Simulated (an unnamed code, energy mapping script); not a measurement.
# TlVBr3 in the perovskite structure: J from the energies of magnetic orders

Wanted: the magnetic order of TlVBr3 in the perovskite structure, its couplings and an estimate of its ordering temperature, by PBEsol+U (3.04 eV).

Calculated with the unnamed code; PBEsol with U = 3.04 eV on V d, ortho-atomic projectors; plane waves, U on orthogonalised atomic orbitals unless named otherwise, collinear spin, no spin–orbit coupling.

Report form: the programs' logs are mostly left out.

In doubt: warnings of the run leave room for a lower electronic state (step 2), so energies may not be the lowest and differences between runs may mislead.

## Step 1: The structure

The structure is cubic, space group Pm-3m (No. 221). Conventional cell: a = 5.216 Å, b = 5.216 Å, c = 5.216 Å, α = 90.00°, β = 90.00°, γ = 90.00°. Nearest to Tl lie 12 Br at 3.69 Å. V has 6 Br at 2.61 Å nearest. Nearest to Br lie 2 V at 2.61 Å. Br has 2 V at 2.61 Å nearest. perovskite prototype, lattice guessed from radii. Farther neighbours and most contacts between anions are not listed.

This cell was built for the study (perovskite prototype, lattice guessed from radii), not taken from an experiment; the compound need not form in this structure.

The cell was relaxed beforehand in the unnamed code under PBEsol with U = 2.88 eV on V d, ortho-atomic projectors, from parallel moments.

The U corrects the self-interaction that lets semilocal functionals spread d and f electrons too far. Its value here is typed, not computed.

## Step 2: A run to fix the orbital filling

A corrected shell can settle in several orbital fillings. One parallel run, with an occupation width a fifth wider than the orders use, therefore is to supply the occupation matrices. All orders start from them.

Input file input.yaml:

```yaml
crystal:
  lattice:
    - [5.216282409, 5.216282409, 0.0]
    - [-5.216282409, 5.216282409, 0.0]
    - [0.0, 0.0, 5.216282409]
  atoms:
    - { symbol: Tl, position: [0.0, 0.5, 0.5] }
    - { symbol: Tl, position: [0.5, 0.0, 0.5] }
    - { symbol: V, position: [0.0, 0.0, 0.0], spin: 2.0 }
    - { symbol: V, position: [0.5, 0.5, 0.0], spin: 2.0 }
    - { symbol: Br, position: [0.0, 0.0, 0.5] }
    - { symbol: Br, position: [0.5, 0.5, 0.5] }
    - { symbol: Br, position: [0.25, 0.25, 0.0] }
    - { symbol: Br, position: [0.75, 0.75, 0.0] }
    - { symbol: Br, position: [0.25, 0.75, 0.0] }
    - { symbol: Br, position: [0.75, 0.25, 0.0] }
magnetization:
  spin_polarized: true
kpoints:
  mp_grid: { grid: [4, 4, 5] }
hamiltonian:
  xc: pbesol
  hubbard:
    sites: [{ species: V, l: d, u_eff: 3.04 }]
    projectors: ortho-atomic
scf:
  occupations: { method: fermi_dirac, width: 0.06 }
output:
  eigenvalues: true
```

On the command line:

```sh
$ dft run input.yaml --threads 4 --pin off --max-ram 8192MiB --backend cpu --events-out ev --progress --plain --runs-dir out
```

Elapsed: 22 s, on 4 threads of Arm Neoverse V2, shared host; peak memory 1.5 GiB; 82 s of CPU time.

Read from the output:

| Property | Result |
| --- | --- |
| final state | ferromagnetic |
| electrons in the corrected shells | 3.670, 3.670 e |
| largest moment | 2.54 μB |

## Step 3: Parallel start in cell A (10 atoms)

Each cell gets its own parallel run on the same mesh, so that most of the mesh error cancels in the differences.

This run holds the same structure in another cell (a 7.377 → 5.216 Å, c 5.216 → 7.377 Å).

Input file input.yaml:

```yaml
crystal:
  lattice:
    - [0.0, 0.0, 5.216282409]
    - [5.216282409, 5.216282409, 0.0]
    - [-5.216282409, 5.216282409, 0.0]
  atoms:
    - { symbol: Tl, position: [0.5, 0.0, 0.5] }
    - { symbol: Tl, position: [0.5, 0.5, 0.0] }
    - { symbol: V, position: [0.0, 0.0, 0.0], spin: 2.0 }
    - { symbol: V, position: [0.0, 0.5, 0.5], spin: 2.0 }
    - { symbol: Br, position: [0.5, 0.0, 0.0] }
    - { symbol: Br, position: [0.5, 0.5, 0.5] }
    - { symbol: Br, position: [0.0, 0.25, 0.25] }
    - { symbol: Br, position: [0.0, 0.75, 0.75] }
    - { symbol: Br, position: [0.0, 0.25, 0.75] }
    - { symbol: Br, position: [0.0, 0.75, 0.25] }
magnetization:
  spin_polarized: true
kpoints:
  mp_grid: { grid: [5, 4, 4] }
hamiltonian:
  xc: pbesol
  hubbard:
    sites:
      - { species: V, l: d, u_eff: 3.04 }
      - { site: 2, l: d, u_eff: 3.04, starting_ns: [{ spin: up, occupation_matrix: v3_major }, { spin: down, occupation_matrix: v3_minor }] }
      - { site: 3, l: d, u_eff: 3.04, starting_ns: [{ spin: up, occupation_matrix: v4_major }, { spin: down, occupation_matrix: v4_minor }] }
    projectors: ortho-atomic
    occupation_matrices:
      v3_major:
        matrix:
          - [0.168, 0.0, 0.0, 0.0, 0.0]
          - [0.0, 0.991, 0.0, 0.0, 0.0]
          - [0.0, 0.0, 0.991, 0.0, 0.0]
          - [0.0, 0.0, 0.0, 0.168, 0.0]
          - [0.0, 0.0, 0.0, 0.0, 0.991]
      v3_minor:
        matrix:
          - [0.127, 0.0, 0.0, 0.0, 0.0]
          - [0.0, 0.036, 0.0, 0.0, 0.0]
          - [0.0, 0.0, 0.036, 0.0, 0.0]
          - [0.0, 0.0, 0.0, 0.127, 0.0]
          - [0.0, 0.0, 0.0, 0.0, 0.036]
      v4_major:
        matrix:
          - [0.168, 0.0, 0.0, 0.0, 0.0]
          - [0.0, 0.991, 0.0, 0.0, 0.0]
          - [0.0, 0.0, 0.991, 0.0, 0.0]
          - [0.0, 0.0, 0.0, 0.168, 0.0]
          - [0.0, 0.0, 0.0, 0.0, 0.991]
      v4_minor:
        matrix:
          - [0.127, 0.0, 0.0, 0.0, 0.0]
          - [0.0, 0.036, 0.0, 0.0, 0.0]
          - [0.0, 0.0, 0.036, 0.0, 0.0]
          - [0.0, 0.0, 0.0, 0.127, 0.0]
          - [0.0, 0.0, 0.0, 0.0, 0.036]
scf:
  occupations: { method: fermi_dirac, width: 0.05 }
output:
  eigenvalues: true
  write_density: true
  write_potential: true
  elf: true
  volumetric_format: npy
```

The job ended after 19 s (4 threads; peak memory 1.1 GiB; 74 s of CPU time).

Spin moment in the sphere by atom:

| atom | spin moment in the sphere (μB) |
| --- | --- |
| Tl1 | 0.01 |
| Tl2 | 0.01 |
| V3 | 2.54 |
| V4 | 2.54 |
| Br5 | -0.01 |
| Br6 | -0.01 |
| Br7 | -0.01 |
| Br8 | -0.01 |
| Br9 | -0.01 |
| Br10 | -0.01 |

The run ends ferromagnetic.

Spin density in the ac plane at fractional y = 0.000, with atoms of Tl and V and Br within 0.2 Å of it.

Ten even steps from '0' (0.0 e/Å³) to '9' (2.9 e/Å³), each cell a mean:
```
73000000000015
21000000000002
00000000000000
00000000000000
00000000000000
00000000000000
00000000000000
00000000000000
00000000000000
00000000000000
00000000000000
00000000000000
00000000000000
00000000000000
00000000000000
00000000000000
10000000000001
42000000000014
93000000000006
```
Columns run along a (5.2 Å), rows up along c (7.4 Å). Atoms in or near the plane, at fractional coordinates: Tl at (0.50, 0.50), V at (0.00, 0.00), Br at (0.50, 0.00).

ELF in the ac plane at fractional y = 0.000, with atoms of Tl and V and Br within 0.2 Å of it. It is the smooth field of the valence electrons, not physical close to the nuclei.

Ten even steps from '0' (0.01) to '9' (0.87), each cell a mean:
```
87228821596158
76227998995147
22114899962112
11001355420001
00000000000000
00000122110000
00002344431000
00013433443000
00034310243100
00034300144200
00024421343100
00013444432000
00001233320000
00000001000000
00000122200000
11102688741011
43126999984124
87228965896158
87139710396048
```
Columns run along a (5.2 Å), rows up along c (7.4 Å). Atoms in or near the plane, at fractional coordinates: Tl at (0.50, 0.50), V at (0.00, 0.00), Br at (0.50, 0.00).

## Step 4: Run 2 (compensated +−; cell A, 10 atoms)

This order reverses 4 of the 6 neighbours at 5.22 Å, counted for an average magnetic atom.

Changes to input.yaml since step 3:

```diff
@@ -9,3 +9,3 @@
     - { symbol: V, position: [0.0, 0.0, 0.0], spin: 2.0 }
-    - { symbol: V, position: [0.0, 0.5, 0.5], spin: 2.0 }
+    - { symbol: V, position: [0.0, 0.5, 0.5], spin: -2.0 }
     - { symbol: Br, position: [0.5, 0.0, 0.0] }
@@ -26,3 +26,3 @@
       - { site: 2, l: d, u_eff: 3.04, starting_ns: [{ spin: up, occupation_matrix: v3_major }, { spin: down, occupation_matrix: v3_minor }] }
-      - { site: 3, l: d, u_eff: 3.04, starting_ns: [{ spin: up, occupation_matrix: v4_major }, { spin: down, occupation_matrix: v4_minor }] }
+      - { site: 3, l: d, u_eff: 3.04, starting_ns: [{ spin: up, occupation_matrix: v4_minor }, { spin: down, occupation_matrix: v4_major }] }
     projectors: ortho-atomic
```

Wall time 8 s (4 threads); peak memory 1 GiB; 31 s of CPU time.

Spin moment in the sphere by atom:

```
atom  spin moment in the sphere (μB)
 Tl1                            0.00
 Tl2                            0.00
  V3                            2.56
  V4                           -2.56
 Br5                           -0.01
 Br6                            0.01
 Br7                            0.00
 Br8                            0.00
 Br9                            0.00
Br10                            0.00
```

The run ends antiferromagnetic, 32.04 meV a magnetic atom below the parallel order of its cell.

Spin density in the ac plane at fractional y = 0.000, with atoms of Tl and V and Br within 0.2 Å of it.

Values in e/Å³, 19 rows by 14 columns, each cell a mean:
```
2.2 1.0 0.1 0.0 0.0 0.0 0.0 0.0 0.0 0.0 0.0 0.0 0.4 1.7
0.7 0.5 0.1 0.0 0.0 0.0 0.0 0.0 0.0 0.0 0.0 0.1 0.3 0.6
0.1 0.1 0.1 0.0 0.0 0.0 0.0 0.0 0.0 0.0 0.0 0.0 0.1 0.1
0.0 0.0 0.0 0.0 0.0 0.0 0.0 0.0 0.0 0.0 0.0 0.0 0.0 0.0
0.0 0.0 0.0 0.0 0.0 0.0 0.0 0.0 0.0 0.0 0.0 0.0 0.0 0.0
0.0 0.0 0.0 0.0 0.0 0.0 0.0 0.0 0.0 0.0 0.0 0.0 0.0 0.0
0.0 0.0 0.0 0.0 0.0 0.0 0.0 0.0 0.0 0.0 0.0 0.0 0.0 0.0
0.0 0.0 0.0 0.0 0.0 0.0 0.0 0.0 0.0 0.0 0.0 0.0 0.0 0.0
0.0 0.0 0.0 0.0 0.0 0.0 0.0 0.0 0.0 0.0 0.0 0.0 0.0 0.0
0.0 0.0 0.0 0.0 0.0 0.0 0.0 0.0 0.0 0.0 0.0 0.0 0.0 0.0
0.0 0.0 0.0 0.0 0.0 0.0 0.0 0.0 0.0 0.0 0.0 0.0 0.0 0.0
0.0 0.0 0.0 0.0 0.0 0.0 0.0 0.0 0.0 0.0 0.0 0.0 0.0 0.0
0.0 0.0 0.0 0.0 0.0 0.0 0.0 0.0 0.0 0.0 0.0 0.0 0.0 0.0
0.0 0.0 0.0 0.0 0.0 0.0 0.0 0.0 0.0 0.0 0.0 0.0 0.0 0.0
0.0 0.0 0.0 0.0 0.0 0.0 0.0 0.0 0.0 0.0 0.0 0.0 0.0 0.0
0.1 0.1 0.0 0.0 0.0 0.0 0.0 0.0 0.0 0.0 0.0 0.0 0.0 0.1
0.3 0.2 0.1 0.0 0.0 0.0 0.0 0.0 0.0 0.0 0.0 0.1 0.2 0.3
1.4 0.8 0.2 0.0 0.0 0.0 0.0 0.0 0.0 0.0 0.0 0.1 0.4 1.2
3.0 1.0 0.0 0.0 0.0 0.0 0.0 0.0 0.0 0.0 0.0 0.0 0.2 2.0
```
Columns run along a (5.2 Å), rows up along c (7.4 Å). Atoms in or near the plane, at fractional coordinates: Tl at (0.50, 0.50), V at (0.00, 0.00), Br at (0.50, 0.00).

ELF in the ac plane at fractional y = 0.000, with atoms of Tl and V and Br within 0.2 Å of it. It is the smooth field of the valence electrons, not physical close to the nuclei.

Ten even steps from '_' (0.01) to '@' (0.87), each cell a mean:
```
%%##::::%%%%::..++@@**..++%%
##**::::##@@@@%%@@@@++..==##
::::....==%%@@@@@@**::....::
....____..--++++==::______..
____________________________
__________..::::....________
________::--======--..______
______..--==----====--______
______--==--..__::==--..____
______--==--____..====::____
______::====::..--==--..____
______..--========--::______
________..::------::________
______________..____________
__________..::::::__________
......__::**%%%%##==..__....
==--..::**@@@@@@@@%%==..::==
%%##::::%%@@**++%%@@++..++%%
%%##..--@@##..__--@@**__==%%
```
Columns run along a (5.2 Å), rows up along c (7.4 Å). Atoms in or near the plane, at fractional coordinates: Tl at (0.50, 0.50), V at (0.00, 0.00), Br at (0.50, 0.00).

## Step 5: The fit

Each energy difference is a sum of couplings weighted by the pairs that the order reverses. A few near shells are fitted to the differences by least squares. Energies are those extrapolated to zero occupation width, not the free energies F.

The orders that converged (zero: parallel moments in the same cell):

| order | atoms | energy (meV a magnetic atom) | moments (μB) | moments kept as typed | opposed neighbours at 5.22 Å |
| --- | --- | --- | --- | --- | --- |
| parallel | 10 | 0.00 | 2.54 | yes | 0 |
| compensated +− | 10 | -32.04 | 2.56 | yes | 4 |

The Heisenberg fit (each pair counts twice, positive J is ferromagnetic):

| pair | distance (Å) | neighbours | J (meV) |
| --- | --- | --- | --- |
| V–V | 5.22 | 6 | -4.01 |

Limits of this fit: with one coupling alone, temperatures are a scale of energy; one energy difference fixes this value, which holds the part of every shell that the order reverses.

In mean field these couplings order at 186 K.

## Step 6: Ordering temperature by Monte Carlo

Mean field ignores fluctuations and overstates the ordering temperature, so the model is also sampled. The heat capacity peaks where order sets in.

Classical unit spins with these couplings on 10×6×6 copies of a cell that holds the lowest order (720 spins), heat-bath sweeps, cooled from random directions, 1500 sweeps to settle and 4500 measured at each temperature, averaged over 4 runs.

```
T (K)  order along the lowest pattern  net moment  heat capacity (k_B a spin)
 22.3                            0.01        0.01                        1.05
 38.2                            0.02        0.01                        1.08
 61.9                            0.02        0.01                        1.15
 77.8                            0.02        0.01                        1.30
 93.6                            0.03        0.02                        1.42
  117                            0.03        0.02                        1.90
  125                            0.03        0.02                        2.16
  133                            0.03        0.02                        2.31
  149                            0.04        0.02                        0.96
  165                            0.04        0.02                        0.58
  189                            0.04        0.02                        0.36
  205                            0.04        0.02                        0.28
```

The smoothed heat capacity peaks at 128 K. The order column follows one pattern alone; equivalent domains or another pattern share the rest.

## Step 7: What came out

```
lowest order tried                  : compensated +−
largest fitted value, V–V at 5.22 Å : -4.01 meV
ordering temperature, mean field    : 186 K
heat-capacity peak, Monte Carlo     : 128 K
```

In words: Of the orders tried, TlVBr3 in the perovskite structure prefers the order “compensated +−” under PBEsol+U (3.04 eV), with 4 of 6 neighbours at 5.22 Å opposed. Orders that were not tried, spirals among them, may lie lower. The model's best pattern is not among the orders that were run. The one fitted coupling is the V–V pair at 5.22 Å, antiferromagnetic at -4.0 meV, across a ligand at about 180°. It also takes up the part of reversed shells that are not fitted, so neither its size nor its rank as a single path is established. The orders also reverse pairs at 7.38 Å, which are not fitted, so the fitted values hold their part too. No fitted order reverses the pairs at 9.03 and 10.43 Å, so their coupling is unknown and is set to zero in the model. 1 energy difference fixes 1 coupling with none to spare, so the fit tests nothing. In the fitted orders moments change by up to 0.70 % against the parallel run of the same cell, so their size stays put. Monte Carlo puts the peak at 0.69 of the mean-field temperature, since mean field leaves out fluctuations. In tests on simple cubic and body-centred models such peaks lay 5 to 6 % under the bulk value. On cooling, the order along the one computed pattern stays at or under 0.04: the model settles in an equivalent domain, a degenerate mixture or another order. With one coupling alone these temperatures are a scale of energy; further couplings, frustrating ones above all, would move them. The cell was built from a prototype and relaxed; a distortion that needs a larger cell, or another structure that the compound may prefer, is not captured.

[Logs and program files are shortened in this print: banners, set-up blocks, solver, clock and traceback lines can be left out without a mark of their own.]

[Logs are printed without paths, hosts, clocks, repeated set-up lines and the standing remarks that a program may print on its own settings, such as how far it seeks lower states.]

[Hosts, paths, dates, database ids (printed as entryN), source tags and the programs' standing remarks are cut or masked in the printed files.]

[Where a cell is said to come from a database of computed structures, the database is the Materials Project.]
